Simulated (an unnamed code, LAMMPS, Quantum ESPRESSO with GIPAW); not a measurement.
# Si3Al6Na6F6O15: from melt to NMR spectrum

Aim: build a small model, relax it by DFT, and compute the NMR parameters of every atom, sorted by its surroundings. The system is a fluorine-bearing aluminosilicate glass of 36 atoms, Si3Al6Na6F6O15.

**1. A classical quench**

A disordered network takes many picoseconds of dynamics to form, which is cheap only with a classical potential.

3 SiO2, 3 Al2O3 and 6 NaF are placed at random in a cube, melted at 3000 K and cooled at 50 K/ps under a pair potential with partial charges, then annealed from 600 K and put through a short minimisation. The parameters are a working set for making starting structures, not a validated force field for this composition.

Contents of glass.data:

```
glass

36 atoms
5 atom types

0 7.8134 xlo xhi
0 7.8134 ylo yhi
0 7.8134 zlo zhi

Masses

1 28.085 # Si
2 26.982 # Al
3 22.990 # Na
4 18.998 # F
5 15.999 # O

Atoms # charge

1 1 2.4000 6.6153 7.2871 0.3964
2 1 2.4000 0.2571 2.8818 6.4134
3 1 2.4000 1.4948 1.7091 6.8428
4 2 1.8000 1.0281 5.3890 7.5416
5 2 1.8000 4.9561 6.3147 4.8189
6 2 1.8000 4.9610 0.6639 5.5413
7 2 1.8000 4.5169 2.2056 4.8227
8 2 1.8000 4.1017 1.4911 1.1286
9 2 1.8000 3.1716 4.1730 4.7181
10 3 0.6000 5.2090 3.9688 0.2572
11 3 0.6000 2.2069 0.9012 3.6152
12 3 0.6000 5.2284 0.9418 7.4295
13 3 0.6000 7.8027 5.1422 5.8589
14 3 0.6000 3.7810 5.3977 1.6635
15 3 0.6000 0.7211 0.7845 2.4885
16 4 -0.6000 5.8859 5.0249 3.5890
17 4 -0.6000 3.9549 0.1073 3.7818
18 4 -0.6000 2.6734 2.5668 5.5572
19 4 -0.6000 1.3849 7.0734 4.4046
20 4 -0.6000 7.5312 4.0469 1.7555
21 4 -0.6000 5.7930 3.4814 5.3450
22 5 -1.2000 4.4019 2.3740 2.9399
23 5 -1.2000 6.9167 0.3889 3.7014
24 5 -1.2000 2.6356 3.1836 1.6801
[... 9 lines left out ...]
34 5 -1.2000 3.0743 5.2402 7.3210
35 5 -1.2000 0.4649 7.3515 6.5286
36 5 -1.2000 2.6382 0.1506 7.1978
```

Contents of in.glass:

```
units metal
atom_style charge
boundary p p p
read_data glass.data
pair_style hybrid/overlay coul/dsf 0.25 8.0 pedone 5.5
pair_coeff * * coul/dsf
pair_coeff 1 1 pedone 0 1 1 20 # Si-Si
pair_coeff 1 2 pedone 0 1 1 20 # Si-Al
pair_coeff 1 3 pedone 0 1 1 20 # Si-Na
pair_coeff 1 4 pedone 0.272443 2.0067 2.02 1 # Si-F
pair_coeff 1 5 pedone 0.340554 2.0067 2.1 1 # Si-O
pair_coeff 2 2 pedone 0 1 1 20 # Al-Al
pair_coeff 2 3 pedone 0 1 1 20 # Al-Na
pair_coeff 2 4 pedone 0.289265 1.900442 2.084818 0.9 # Al-F
pair_coeff 2 5 pedone 0.361581 1.900442 2.164818 0.9 # Al-O
pair_coeff 3 3 pedone 0 1 1 20 # Na-Na
pair_coeff 3 4 pedone 0.0186904 1.763867 2.926315 5 # Na-F
pair_coeff 3 5 pedone 0.023363 1.763867 3.006315 5 # Na-O
pair_coeff 4 4 pedone 0.042395 1.379316 3.404836 22 # F-F
pair_coeff 4 5 pedone 0.042395 1.379316 3.51014 22 # F-O
pair_coeff 5 5 pedone 0.042395 1.379316 3.618701 22 # O-O
neigh_modify every 1 delay 0 check yes one 4000
minimize 1e-6 1e-6 300 3000
reset_timestep 0
timestep 0.001
velocity all create 3000 216 mom yes rot yes
thermo_style custom step temp pe press vol density
thermo 5000
fix 1 all nvt temp 3000 3000 0.1
run 20000
unfix 1
timestep 0.002
thermo 2250
dump 1 all custom 5400 quench.dump id type xs ys zs
dump_modify 1 sort id
fix 2 all nvt temp 3000 300 0.1
run 27000
unfix 2
undump 1
thermo 2500
fix 3 all npt temp 600 300 0.1 iso 1.0 1.0 1.0
run 15000
unfix 3
fix 4 all box/relax iso 0.0
minimize 1e-10 1e-8 2000 20000
write_dump all custom final.dump id type xs ys zs modify sort id
```

Launch:

```sh
lmp -in in.glass -log none -nocite
```

Numbers of over 12 decimals in the logs are rounded to 6 here.

Output:

```text
LAMMPS
  orthogonal box = (0 0 0) to (7.8134 7.8134 7.8134)
  36 atoms
   Step          Temp          E_pair         E_mol          TotEng         Press
         0   0             -157.49093      0             -157.49093      215618.3
       125   0             -379.02964      0             -379.02964     -25066.853
125 steps with 36 atoms
Minimization stats:
  Stopping criterion = linesearch alpha is zero
  Energy initial, next-to-last, final =
     -157.490933062899   -379.02964237922  -379.029642379219
   Step          Temp          PotEng         Press          Volume        Density
         0   3000          -379.02964      5324.6976      477.00197      2.5693339
      5000   2289.6053     -367.71544      12560.275      477.00197      2.5693339
     10000   2709.9889     -364.31559      67477.219      477.00197      2.5693339
     15000   2960.1828     -365.39976      29440.018      477.00197      2.5693339
     20000   3000.2245     -369.87725      57100.125      477.00197      2.5693339
20000 steps with 36 atoms
   Step          Temp          PotEng         Press          Volume        Density
     20000   3000.2245     -369.87725      57100.125      477.00197      2.5693339
     20250   3360.734      -368.4712       36326.809      477.00197      2.5693339
     22500   3021.04       -366.83279      108317.42      477.00197      2.5693339
     24750   2405.3661     -371.93713      47250.715      477.00197      2.5693339
     27000   2462.2787     -373.93177     -9373.7467      477.00197      2.5693339
     29250   2063.7261     -371.55754      6480.0481      477.00197      2.5693339
     31500   1638.8408     -373.14346      30068.216      477.00197      2.5693339
     33750   1519.4839     -375.72797     -17362.387      477.00197      2.5693339
     36000   1711.2555     -376.70748      15248.827      477.00197      2.5693339
     38250   990.34402     -378.24003      10218.137      477.00197      2.5693339
     40500   958.43864     -378.04974      3870.2529      477.00197      2.5693339
     42750   717.48947     -380.80867      11560.696      477.00197      2.5693339
     45000   577.00798     -381.6282      -15067.202      477.00197      2.5693339
     47000   282.62474     -382.50394     -6525.3996      477.00197      2.5693339
27000 steps with 36 atoms
   Step          Temp          PotEng         Press          Volume        Density
     47000   282.62474     -382.50394     -6525.3996      477.00197      2.5693339
     47500   684.3138      -381.49353     -4386.7911      471.57191      2.5989193
     50000   537.84152     -381.58376     -10976.525      469.86387      2.6083669
     52500   525.05354     -382.38514     -4678.386       469.72015      2.6091649
     55000   418.1045      -382.68471      4476.8301      463.60236      2.643596
     57500   332.41942     -382.60019     -19033.446      463.88128      2.6420065
     60000   284.79213     -383.25941     -9456.5832      476.29914      2.5731253
     62000   341.76706     -383.06212     -7165.0507      470.03339      2.6074262
15000 steps with 36 atoms
WARNING: Energy due to 1 extra global DOFs will be included in minimizer energies
   Step          Temp          PotEng         Press          Volume        Density
     62000   341.76706     -383.06212     -7165.0507      470.03339      2.6074262
     62134   341.76706     -384.39225      3600.5005      460.18445      2.6632307
134 steps with 36 atoms
Minimization stats:
  Stopping criterion = energy tolerance
  Energy initial, next-to-last, final =
     -383.062122897568  -384.392251572039  -384.392251586993
```

**2. DFT relaxation**

Shieldings move by ppm for hundredths of an ångström, so the atoms must first be relaxed by DFT. Cell and atoms are free.

This step: DFT, PBEsol, plane-wave PAW, default files, scalar-relativistic, relaxation (unnamed code).

Contents of input.yaml:

```yaml
crystal:
  lattice:
    - [7.7204742569, 0.0, 0.0]
    - [0.0, 7.7204742569, 0.0]
    - [0.0, 0.0, 7.7204742569]
  atoms:
    - { symbol: Si, position: [0.448277, 0.864476, 0.952174] }
    - { symbol: Si, position: [0.332282, 0.242168, 0.338394] }
    - { symbol: Si, position: [0.832054, 0.44762, 0.067801] }
    - { symbol: Al, position: [0.646386, 0.382288, 0.716721] }
    - { symbol: Al, position: [0.285036, 0.196742, 0.7471] }
    - { symbol: Al, position: [0.559351, 0.554175, 0.350596] }
    - { symbol: Al, position: [0.047171, 0.135893, 0.043342] }
    - { symbol: Al, position: [0.112813, 0.746097, 0.141826] }
    - { symbol: Al, position: [0.700964, 0.072897, 0.201217] }
    - { symbol: Na, position: [0.524285, 0.984734, 0.549894] }
    - { symbol: Na, position: [0.009785, 0.985626, 0.577726] }
    - { symbol: Na, position: [0.300402, 0.630407, 0.588466] }
    - { symbol: Na, position: [0.976491, 0.45011, 0.623251] }
    - { symbol: Na, position: [0.828954, 0.805429, 0.853266] }
    - { symbol: Na, position: [0.28989, 0.452179, 0.009972] }
    - { symbol: F, position: [0.529318, 0.736959, 0.785735] }
    - { symbol: F, position: [0.80564, 0.974538, 0.37397] }
    - { symbol: F, position: [0.72015, 0.148244, 0.699842] }
    - { symbol: F, position: [0.081103, 0.691372, 0.744973] }
    - { symbol: F, position: [0.136817, 0.798602, 0.36277] }
    - { symbol: F, position: [0.497581, 0.764415, 0.39739] }
    - { symbol: O, position: [0.846387, 0.236308, 0.119483] }
    - { symbol: O, position: [0.260294, 0.177977, 0.523134] }
    - { symbol: O, position: [0.358841, 0.448149, 0.347343] }
    - { symbol: O, position: [0.675908, 0.477451, 0.522981] }
    - { symbol: O, position: [0.437454, 0.354587, 0.771819] }
    - { symbol: O, position: [0.210041, 0.189598, 0.184285] }
    - { symbol: O, position: [0.320606, 0.747889, 0.05403] }
    - { symbol: O, position: [0.358346, 0.007736, 0.840236] }
    - { symbol: O, position: [0.524037, 0.16766, 0.30311] }
    - { symbol: O, position: [0.784089, 0.456188, 0.869263] }
    - { symbol: O, position: [0.003473, 0.551298, 0.117624] }
    - { symbol: O, position: [0.610875, 0.93711, 0.048742] }
    - { symbol: O, position: [0.006165, 0.921369, 0.054834] }
    - { symbol: O, position: [0.672341, 0.525779, 0.168585] }
    - { symbol: O, position: [0.09558, 0.235806, 0.850736] }
  symmetry: { detect: false }
kpoints:
  mp_grid: { grid: [2, 2, 2] }
scf:
  occupations: { method: fermi_dirac, width: 0.05 }
hamiltonian:
  xc: pbesol
output:
  forces: true
  stress: true
relax:
  f_tol: 0.04
  max_steps: 160
  escape_saddle: false
  cell: { stress_tol: 0.4, fix: [] }
```

Launch:

```sh
dft run input.yaml --threads 8 --pin off --max-ram 14336MiB --backend cpu --events-out ev --progress --plain --runs-dir out
```

Output:

```text
Engine: dft, aarch64-unknown-linux-gnu
Pseudopotentials: kind: paw
Pseudopotential: Si, paw, valence charge 4, recommended cutoff 420 eV (normal), Si.paw
Pseudopotential: Al, paw, valence charge 3, recommended cutoff 420 eV (normal), Al.paw
Pseudopotential: Na, paw, valence charge 9, recommended cutoff 420 eV (normal), Na.paw
Pseudopotential: F, paw, valence charge 7, recommended cutoff 420 eV (normal), F.paw
Pseudopotential: O, paw, valence charge 6, recommended cutoff 420 eV (normal), O.paw
Functional definition: PBEsol
  exchange = pbesol_x
  correlation = pbesol_c
Crystal: 36 atoms, lattice volume = 460.184 Å³
Basis set: ecut = 420 eV, 9045 PW (Γ), exchange–correlation on 108×108×108 points (8 copies of the dense FFT grid, shifted against one another)
Bands: 144, of which v1, the nominal top of the filled ones, is band 108 counted from 1 (107 counted from 0)
Symmetry: 1 space group operations
k-points: 8
Non-local potential: Si, projectors of the file, l = 0: 2, l = 1: 2, l = 2: 2
Non-local potential: Al, projectors of the file, l = 0: 2, l = 1: 2, l = 2: 1
Non-local potential: Na, projectors of the file, l = 0: 3, l = 1: 2, l = 2: 1
Non-local potential: F, projectors of the file, l = 0: 2, l = 1: 2, l = 2: 1
Non-local potential: O, projectors of the file, l = 0: 2, l = 1: 2, l = 2: 1
PAW form: soft (Blöchl's): semilocal exchange-correlation on the pseudo side does not see the compensation charge
PAW frozen core: Si, regenerated for the run's functional, and the local potential with it (the file was generated under x = pbe(κ = 0.804, μ = 0.219515), c = pbe(β = 0.066725))
PAW frozen core: Al, regenerated for the run's functional, and the local potential with it (the file was generated under x = pbe(κ = 0.804, μ = 0.219515), c = pbe(β = 0.066725))
PAW frozen core: Na, regenerated for the run's functional, and the local potential with it (the file was generated under x = pbe(κ = 0.804, μ = 0.219515), c = pbe(β = 0.066725))
PAW frozen core: F, regenerated for the run's functional, and the local potential with it (the file was generated under x = pbe(κ = 0.804, μ = 0.219515), c = pbe(β = 0.066725))
PAW frozen core: O, regenerated for the run's functional, and the local potential with it (the file was generated under x = pbe(κ = 0.804, μ = 0.219515), c = pbe(β = 0.066725))
PAW one-centre angular grid: Si, 110 points (default); XC on 64 Gauss nodes
PAW one-centre angular grid: Al, 110 points (default); XC on 64 Gauss nodes
PAW one-centre angular grid: Na, 110 points (default); XC on 64 Gauss nodes
PAW one-centre angular grid: F, 110 points (default); XC on 64 Gauss nodes
PAW one-centre angular grid: O, 110 points (default); XC on 64 Gauss nodes
Initial density: superposition of atomic densities (neutral atoms: chi_scale 0, normalization atom), corrected by the library's trained network
Initial wavefunctions: pseudopotential atomic-orbital guess
Functional: x = pbesol(κ = 0.804, μ = 0.123457), c = pbesol(β = 0.046)
SCF iter   1: F=—  HF=-27126.356475 eV  |F-HF|=—  |Δ(HF+E_count)|=         —  Δρ=1.14e-2  dr2=4.58e-1  ethr=1.77e-3  ⟨swp⟩=6.0  Hψ=5010  notcnv=0  defer=99
preconditioner: auto → Resta (q_TF=auto, 2.405 Å⁻¹)  ε∞=2.8  [insulator: Δε(μ)=4.081 eV  Ē_g=18.674 eV  σ=0.050 eV  W_gap=1.00  n_scr=92 (ndim 8)  ℏωp=24.7 eV  f_vac=0.119  D(μ)=0.00/eV (n_scr^D=0)  ε∞_Penn≈2.8]
SCF iter   2: F=—  HF=-27126.220852 eV  |F-HF|=—  |Δ(HF+E_count)|=   1.36e-1  Δρ=1.99e-3  dr2=1.06e-2  ethr=2.12e-4  ⟨swp⟩=2.0  Hψ=1905  notcnv=0  defer=247
SCF iter   3: F=—  HF=-27126.220064 eV  |F-HF|=—  |Δ(HF+E_count)|=   7.89e-4  Δρ=7.93e-4  dr2=3.32e-3  ethr=4.89e-6  ⟨swp⟩=2.2  Hψ=1555  notcnv=0  defer=247
SCF iter   4: F=—  HF=-27126.220340 eV  |F-HF|=—  |Δ(HF+E_count)|=   2.77e-4  Δρ=5.49e-4  dr2=1.16e-3  ethr=1.54e-6  ⟨swp⟩=2.0  Hψ=1537  notcnv=0  defer=247
[...]
E_kinetic    = 4917.835798
  E_local      = -18926.417768  (includes V_loc(G=0)·N_el)
  E_nonlocal   = 1997.216033
  E_hartree    = 6952.695853
  E_xc         = -2210.852791
  E_vxc        = -2643.738384  (∫ρ·V_xc dr)
  E_paw        = -9206.614971  (= ΣΔE_a)
  E_vpaw       = -1208.202663  (= ΣTr[D̂ρ^β])
  E_aug_tail   = 0.049899  (compensation charges beyond the density's cutoff)
  E_ewald      = -10653.533317
  E_core_change = 1.321653  (= ΣΔE_core)
  E_smearing   = -0.000000  (= −TS)
  E_closure    = -0.000000  (closes the sum)
  Σ components = -27128.299611   (vs F -27128.299611, Δ=0.00e0)
--- Forces (eV/Å), atoms counted from 1 ---
  atom   1  Si     0.02175062     0.00524534    -0.01918971
  atom   2  Si    -0.00817358     0.01710790    -0.00354775
  atom   3  Si    -0.01692013    -0.00220895    -0.02808362
  atom   4  Al     0.01787884     0.01125790     0.01275652
  atom   5  Al     0.00446013     0.00010768     0.00606473
  atom   6  Al    -0.01134821     0.01699550     0.00561191
  atom   7  Al    -0.00869567    -0.00149962     0.00918454
  atom   8  Al    -0.00880403     0.01024333     0.00254696
  atom   9  Al    -0.00136542    -0.01046113     0.01624797
  atom  10  Na     0.00363587    -0.00086530    -0.00571634
  atom  11  Na    -0.00159074    -0.00646325    -0.00416553
  atom  12  Na     0.00905085    -0.00772750    -0.00018356
  atom  13  Na    -0.00240711    -0.00582126    -0.00295468
  atom  14  Na    -0.00955531     0.00325179     0.00379752
[...]
atom  32  O      0.00212658    -0.00053411     0.01482624
  atom  33  O     -0.00057863     0.02193039     0.01123490
  atom  34  O      0.01226611    -0.00040673    -0.00430809
  atom  35  O      0.00348762    -0.00208972     0.00296285
  atom  36  O      0.00557597    -0.00458574     0.00172751
  max |Σ_I F_I| component: 2.79e-5 eV/Å
--- Stress (GPa, compression-positive) ---
        0.004880      -0.039330       0.005510
       -0.039337       0.013572      -0.058312
        0.005501      -0.058320       0.051731
  P = ⅓ Tr σ = 0.0234 GPa (0.234 kbar)
--- Relaxed structure (13 steps of the walk, 13 accepted, 2 SCFs on fresh bases) ---
  F+E_penalty+E_count = -27128.29961073 eV   max|allowed force component| = 3.026e-2 eV/Å   (the final SCF, on the basis selected at the relaxed cell)
  cell:  # Å, volume = 484.2054 Å³
    - [7.878269, -0.187987, 0.048548]
    - [-0.187987, 7.768498, -0.232684]
    - [0.048548, -0.232684, 7.923328]
  atoms:
    - { symbol: Si, position: [0.438846, 0.859032, 0.921202] }
    - { symbol: Si, position: [0.324257, 0.244208, 0.352713] }
    - { symbol: Si, position: [0.822209, 0.457098, 0.082683] }
    - { symbol: Al, position: [0.655874, 0.349948, 0.734899] }
    - { symbol: Al, position: [0.286962, 0.176085, 0.744347] }
    - { symbol: Al, position: [0.585205, 0.522202, 0.399637] }
    - { symbol: Al, position: [0.043375, 0.148507, 0.045023] }
    - { symbol: Al, position: [0.101468, 0.771581, 0.131420] }
    - { symbol: Al, position: [0.679696, 0.087004, 0.186230] }
    - { symbol: Na, position: [0.562431, 1.001151, 0.535867] }
    - { symbol: Na, position: [-0.00752949, 0.975630, 0.529586] }
    - { symbol: Na, position: [0.275965, 0.709064, 0.550978] }
    - { symbol: Na, position: [0.993917, 0.443502, 0.667700] }
    - { symbol: Na, position: [0.821124, 0.778175, 0.853241] }
    - { symbol: Na, position: [0.360838, 0.462466, 0.051001] }
    - { symbol: F, position: [0.531187, 0.707255, 0.805899] }
    - { symbol: F, position: [0.783669, 0.991991, 0.343236] }
    - { symbol: F, position: [0.741715, 0.144573, 0.707197] }
    - { symbol: F, position: [0.022615, 0.728157, 0.663757] }
    - { symbol: F, position: [0.148658, 0.823445, 0.339796] }
    - { symbol: F, position: [0.549170, 0.735709, 0.457842] }
    - { symbol: O, position: [0.841655, 0.245195, 0.116917] }
    - { symbol: O, position: [0.242923, 0.162492, 0.523395] }
    - { symbol: O, position: [0.366499, 0.451603, 0.391396] }
    - { symbol: O, position: [0.711213, 0.437522, 0.545415] }
    - { symbol: O, position: [0.447942, 0.326318, 0.799873] }
    - { symbol: O, position: [0.200444, 0.217404, 0.191653] }
    - { symbol: O, position: [0.302753, 0.753480, 0.033137] }
    - { symbol: O, position: [0.359125, -0.033555, 0.774857] }
    - { symbol: O, position: [0.508116, 0.162148, 0.306771] }
    - { symbol: O, position: [0.786370, 0.468514, 0.882952] }
    - { symbol: O, position: [-0.00242975, 0.566401, 0.124252] }
    - { symbol: O, position: [0.597728, 0.954357, 0.019649] }
    - { symbol: O, position: [-0.012625, 0.930395, 0.048452] }
    - { symbol: O, position: [0.657664, 0.515557, 0.190157] }
    - { symbol: O, position: [0.100158, 0.225263, 0.849500] }
[key lines of the parts left out:]
SCF converged after 5 iterations
Free energy (F): -27128.299611 eV
Fermi energy:    4.425449 eV
```

The job ended after 2.1 min (8 threads of Arm Neoverse N1, shared host; peak memory 2.5 GiB; 15 min of CPU time).

Step by step:

```tsv
step	energy less that of the first step (eV)	largest force component (eV/Å)	pressure (GPa)	volume (Å³)
1	0.0000	2.1619	4.89	460.18
2	-0.9175	1.8032	2.34	469.15
3	-1.6113	0.8541	-0.49	477.93
4	-1.8033	0.2759	-0.14	482.02
5	-1.8766	0.1523	-0.04	482.45
6	-1.8977	0.0822	-0.04	483.73
7	-1.9090	0.1168	0.09	482.11
8	-1.9249	0.1571	0.07	480.86
9	-1.9355	0.0731	-0.05	480.96
10	-1.9447	0.0292	0.02	479.69
11*	-2.0586	0.0309	0.42	479.69
12	-2.0496	0.1242	-0.27	484.18
13	-2.0575	0.0927	0.06	483.70
14	-2.0606	0.0303	0.00	484.21
15*	-2.0783	0.0303	0.02	484.21
```

Relaxation steps marked * repeat the geometry before them on a plane-wave basis chosen anew for their cell, so energy and pressure can jump there.

```tsv
cell as run	before	after	change
a (Å)	7.720	7.881	+2.1 %
b (Å)	7.720	7.774	+0.7 %
c (Å)	7.720	7.927	+2.7 %
α (°)	90.00	93.41	+3.8 %
β (°)	90.00	89.26	-0.8 %
γ (°)	90.00	92.76	+3.1 %
volume (Å³/atom)	12.78	13.45	+5.2 %
```

The atoms that moved most (Å, as changes of fractional coordinates times the final cell):

```tsv
atom	dx	dy	dz	length
F19	-0.472	0.316	-0.655	0.867
Na12	-0.209	0.624	-0.317	0.731
F21	0.415	-0.247	0.488	0.686
Na15	0.559	0.057	0.326	0.650
O29	0.011	-0.306	-0.508	0.593
Al6	0.212	-0.265	0.397	0.522
O25	0.287	-0.322	0.189	0.471
Na11	-0.137	-0.063	-0.380	0.409
```

Final coordinates:

```xyz
36
Lattice="7.8783 -0.1880 0.0485 -0.1880 7.7685 -0.2327 0.0485 -0.2327 7.9233" Properties=species:S:1:pos:R:3 pbc="T T T"
Si    3.3406    6.3765    7.1204
Si    2.5258    1.7541    2.7536
Si    6.3957    3.3772    0.5887
Al    5.1370    2.4243    5.7733
Al    2.2638    1.1408    5.8707
Al    4.5316    3.8537    3.0734
Al    0.3160    1.1350    0.3243
Al    0.6607    5.9444    0.8667
Al    5.3475    0.5048    1.4883
Na    4.2688    7.5470    4.0402
Na   -0.2170    7.4574    3.9687
Na    2.0676    5.3283    4.2140
Na    7.7794    3.1031    5.2355
Na    6.3642    5.6924    6.6193
Na    2.7583    3.5130    0.3140
F     4.0910    5.2069    6.2466
F     6.0041    7.4791    2.5268
F     5.8506    0.8191    5.6057
F     0.0735    5.4980    5.0908
F     1.0329    6.2899    2.5079
F     4.2104    5.5056    3.4831
O     6.5904    1.7194    0.9102
O     1.9087    1.0949    4.1210
O     2.8215    3.3483    3.0139
O     5.5474    3.1383    4.2542
O     3.5065    2.2647    6.2835
O     1.5476    1.6066    1.4777
O     2.2451    5.7888    0.1019
O     2.8732   -0.5085    6.1647
O     3.9875    1.0927    2.4176
O     6.1500    3.2864    6.9251
O    -0.1196    4.3716    0.8526
O     4.5306    7.2970   -0.0374
O    -0.2720    7.2189    0.1668
O     5.0936    3.8372    1.4186
O     0.7880    1.5335    6.6833
```

(Continued in part 2 of 3.)

[Banner, clock, file and message-heading lines were taken out of the pw.x and gipaw.x logs.]

[Logs are printed without paths, hosts, clocks, repeated set-up lines and the standing remarks that a program may print on its own settings, such as how far it seeks lower states.]

[Hosts, paths, dates, database ids (printed as entryN), source tags and the programs' standing remarks are cut or masked in the printed files.]

[Where a shifted k mesh is named, it is that of the shielding runs; field gradients and relaxations by the unnamed code can have run on the unshifted mesh.]

[This study's Quantum ESPRESSO runs used a patched development version (8.0dev).]
